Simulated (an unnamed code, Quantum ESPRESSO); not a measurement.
# Quantum ESPRESSO and the unnamed code on the carriers of Ca2SeO (invented, started as CuAu-ordered zincblende), part 2 of 5

Aim: do two plane-wave programs agree on the gap, masses and deformation potentials of Ca2SeO (invented, started as CuAu-ordered zincblende)?

Quantum ESPRESSO 7.5 and the unnamed code; DFT PBEsol, scalar-relativistic, plane waves, GBRV ultrasoft pseudopotentials (the session's first sound run).

So far, gap on the ground-state mesh (eV): step 2 (ground state, Quantum ESPRESSO) 1.83.

### 3. Bands over the whole zone, Quantum ESPRESSO

A mesh of 12×12×14 points at fixed density shows where the extrema lie and feeds the interpolation.

nscf.in

```
 &control
  verbosity = 'high'
    calculation='nscf',
    prefix='x',
    outdir='./tmp',
    pseudo_dir='./pseudo',
 /
 &system
  nbnd = 26
    ibrav=0,
    nat=4,
    ntyp=3,
    ecutwfc=45.0,
    ecutrho=270.0,
    occupations='fixed',
 /
 &electrons
  diago_full_acc = .true.
  diago_thr_init = 1.0d-9
    conv_thr=1.0d-12,
    mixing_beta=0.7,
    electron_maxstep=100,
 /
ATOMIC_SPECIES
 O      15.9990  O.upf
 Se     78.9710  Se.upf
 Ca     40.0780  Ca.upf
CELL_PARAMETERS angstrom
     4.569272254    0.000000000    0.000000000
     0.000000000    4.569272254    0.000000000
     0.000000000    0.000000000    3.947501312
ATOMIC_POSITIONS crystal
 O      0.000000000   0.000000000   0.000000000
 Se     0.500000000   0.500000000   0.500000000
 Ca     0.000000000   0.500000000   0.000000000
 Ca     0.500000000   0.000000000   1.000000000
K_POINTS automatic
 12 12 14 0 0 0
```

On the command line:

```sh
$ OMP_NUM_THREADS=1 mpirun -n 4 pw.x -nk 4 -in nscf.in > nscf.out
```

What it wrote:

```text
[banner, memory and clock lines left out]
Program PWSCF v.7.5

     Atomic positions and unit cell read from directory:
     ./tmp/x.save/

     Message from routine setup:
     using ibrav=0 with symmetry is DISCOURAGED, use correct ibrav instead

     G-vector sticks info

     bravais-lattice index     =            0
     lattice parameter (alat)  =       8.6347  a.u.
     unit-cell volume          =     556.1769 (a.u.)^3
     number of atoms/cell      =            4
     number of atomic types    =            3
     number of electrons       =        32.00
     number of Kohn-Sham states=           26
     kinetic-energy cutoff     =      45.0000  Ry
     charge density cutoff     =     270.0000  Ry
     Exchange-correlation= SLA  PW   PSX  PSC
                           (   1   4  10   8   0   0   0)

     celldm(1)=   8.634673  celldm(2)=   0.000000  celldm(3)=   0.000000
     celldm(4)=   0.000000  celldm(5)=   0.000000  celldm(6)=   0.000000

     crystal axes: (cart. coord. in units of alat)
               a(1) = (   1.000000   0.000000   0.000000 )
               a(2) = (   0.000000   1.000000   0.000000 )
               a(3) = (   0.000000   0.000000   0.863923 )

     reciprocal axes: (cart. coord. in units 2 pi/alat)
               b(1) = (  1.000000  0.000000  0.000000 )
               b(2) = (  0.000000  1.000000  0.000000 )
               b(3) = (  0.000000  0.000000  1.157510 )

     PseudoPot. # 1 for O  read from file:
     ./pseudo/O.upf
     Pseudo is Ultrasoft + core correction, Zval =  6.0
     Using radial grid of  737 points,  5 beta functions with:
                l(1) =   0
                l(2) =   0
                l(3) =   1
                l(4) =   1
                l(5) =   2
     Q(r) pseudized with  8 coefficients,  rinner =    0.900   0.900   0.900
                                                       0.900   0.900

     PseudoPot. # 2 for Se read from file:
     ./pseudo/Se.upf
     Pseudo is Ultrasoft + core correction, Zval =  6.0
     Using radial grid of  877 points,  6 beta functions with:
                l(1) =   0
                l(2) =   0
                l(3) =   1
                l(4) =   1
                l(5) =   2
                l(6) =   2
     Q(r) pseudized with  8 coefficients,  rinner =    1.300   1.300   1.300
                                                       1.300   1.300

     PseudoPot. # 3 for Ca read from file:
     ./pseudo/Ca.upf
     Pseudo is Ultrasoft + core correction, Zval = 10.0
     Using radial grid of  845 points,  6 beta functions with:
                l(1) =   0
                l(2) =   0
                l(3) =   1
                l(4) =   1
                l(5) =   2
                l(6) =   2
     Q(r) pseudized with  8 coefficients,  rinner =    1.500   1.500   1.500
                                                       1.500   1.500

     atomic species   valence    mass     pseudopotential
     O                 6.00    15.99900     O ( 1.00)
     Se                6.00    78.97100     Se( 1.00)
     Ca               10.00    40.07800     Ca( 1.00)

     16 Sym. Ops., with inversion, found

   Cartesian axes

     site n.     atom                  positions (alat units)
         1        O      tau(   1) = (   0.0000000   0.0000000   0.0000000  )
         2        Se     tau(   2) = (   0.5000000   0.5000000   0.4319617  )
         3        Ca     tau(   3) = (   0.0000000   0.5000000   0.0000000  )
         4        Ca     tau(   4) = (   0.5000000   0.0000000   0.8639234  )

   Crystallographic axes

     site n.     atom                  positions (cryst. coord.)
         1        O      tau(   1) = (  0.0000000  0.0000000  0.0000000  )
         2        Se     tau(   2) = (  0.5000000  0.5000000  0.5000000  )
         3        Ca     tau(   3) = (  0.0000000  0.5000000  0.0000000  )
         4        Ca     tau(   4) = (  0.5000000  0.0000000  1.0000000  )

     number of k points=   224
                       cart. coord. in units 2pi/alat
        k(    1) = (   0.0000000   0.0000000   0.0000000), wk =   0.0009921
        k(    2) = (   0.0000000   0.0000000   0.0826793), wk =   0.0019841
        k(    3) = (   0.0000000   0.0000000   0.1653586), wk =   0.0019841
        k(    4) = (   0.0000000   0.0000000   0.2480379), wk =   0.0019841
        k(    5) = (   0.0000000   0.0000000   0.3307171), wk =   0.0019841
        k(    6) = (   0.0000000   0.0000000   0.4133964), wk =   0.0019841
        [...]

                       cryst. coord.
        k(    1) = (   0.0000000   0.0000000   0.0000000), wk =   0.0009921
        k(    2) = (   0.0000000   0.0000000   0.0714286), wk =   0.0019841
        k(    3) = (   0.0000000   0.0000000   0.1428571), wk =   0.0019841
        k(    4) = (   0.0000000   0.0000000   0.2142857), wk =   0.0019841
        k(    5) = (   0.0000000   0.0000000   0.2857143), wk =   0.0019841
        k(    6) = (   0.0000000   0.0000000   0.3571429), wk =   0.0019841
        [...]

     Dense  grid:    41667 G-vectors     FFT dimensions: (  45,  45,  40)

     Smooth grid:    22707 G-vectors     FFT dimensions: (  40,  40,  32)

     Check: negative core charge=   -0.000002

     The potential is recalculated from file :
     ./tmp/x.save/charge-density

     Starting wfcs are   28 randomized atomic wfcs

     Band Structure Calculation
     Davidson diagonalization with overlap

     Computing kpt #:     1  of    56 on this pool

     Computing kpt #:     2  of    56 on this pool

     Computing kpt #:     3  of    56 on this pool

     Computing kpt #:     4  of    56 on this pool

     Computing kpt #:     5  of    56 on this pool

     Computing kpt #:     6  of    56 on this pool

     Computing kpt #:     7  of    56 on this pool

     Computing kpt #:     8  of    56 on this pool

     Computing kpt #:     9  of    56 on this pool

     Computing kpt #:    10  of    56 on this pool

     Computing kpt #:    11  of    56 on this pool

     Computing kpt #:    12  of    56 on this pool

     Computing kpt #:    13  of    56 on this pool

     Computing kpt #:    14  of    56 on this pool

     Computing kpt #:    15  of    56 on this pool

     Computing kpt #:    16  of    56 on this pool

[...]
c_bands:  1 eigenvalues not converged

[...]
Computing kpt #:    49  of    56 on this pool

     Computing kpt #:    50  of    56 on this pool

     Computing kpt #:    51  of    56 on this pool

     Computing kpt #:    52  of    56 on this pool

     Computing kpt #:    53  of    56 on this pool

     Computing kpt #:    54  of    56 on this pool

     Computing kpt #:    55  of    56 on this pool

     Computing kpt #:    56  of    56 on this pool

     ethr =  1.00E-09,  avg # of iterations = 53.2

     End of band structure calculation

          k = 0.0000 0.0000 0.0000 (  2771 PWs)   bands (ev):

   -32.6417 -32.5293 -14.0132 -14.0132 -13.7907 -13.6720 -13.4891 -13.4891
    -9.0511  -5.5488   4.8373   4.8373   5.4087   6.0668   6.0668   6.2705
     8.0994   9.3598   9.4801   9.7757  10.6845  10.6845  13.1022  13.1022
    13.6329  13.6404

          k = 0.0000 0.0000 0.0827 (  2808 PWs)   bands (ev):

   -32.6414 -32.5291 -14.0124 -14.0124 -13.7969 -13.6754 -13.4888 -13.4888
    -9.0491  -5.5255   4.8280   4.8280   5.1877   6.0379   6.0379   6.1401
     8.3372   9.3758   9.7143   9.8556  10.7699  10.7699  13.0518  13.0518
    13.6357  13.6572

          k = 0.0000 0.0000 0.1654 (  2824 PWs)   bands (ev):

   -32.6407 -32.5285 -14.0101 -14.0101 -13.8141 -13.6849 -13.4880 -13.4880
    -9.0434  -5.4589   4.6418   4.8001   4.8001   5.9274   5.9637   5.9637
     8.8197   9.4217  10.0926  10.3423  11.0094  11.0094  12.9251  12.9251
    13.6439  13.7058

          k = 0.0000 0.0000 0.2480 (  2816 PWs)   bands (ev):

   -32.6396 -32.5277 -14.0068 -14.0068 -13.8389 -13.6985 -13.4868 -13.4868
    -9.0353  -5.3594   4.0051   4.7549   4.7549   5.7274   5.8723   5.8723
     9.3841   9.4903  10.4799  11.1597  11.3539  11.3539  12.7866  12.7866
    13.6557  13.7816

     [... levels at further points cut ...]
          k =-0.5000-0.5000-0.5788 (  2856 PWs)   bands (ev):

   -32.5782 -32.5782 -14.2900 -14.1799 -13.8085 -13.8085 -13.6233 -13.2845
    -8.0060  -5.1777   3.8098   4.1025   4.1025   4.6316   4.7293   4.7293
     9.7942   9.7942  11.3174  11.8740  12.1282  13.1972  13.1972  13.2485
    14.4724  14.4724

     highest occupied, lowest unoccupied level (ev):     6.2705    8.0994

     XML data file, pseudopotentials, collected wavefunctions
```

This step gave:

```yaml
gap_on_the_band_mesh: 1.829 eV
```

(Part 2 of 5 ends here.)

[Launcher and loader lines and one remark on files are left out of these logs.]

[Logs are printed without paths, hosts, clocks, repeated set-up lines and the standing remarks that a program may print on its own settings, such as how far it seeks lower states.]

[Hosts, paths, dates, database ids (printed as entryN), source tags and the programs' standing remarks are cut or masked in the printed files.]
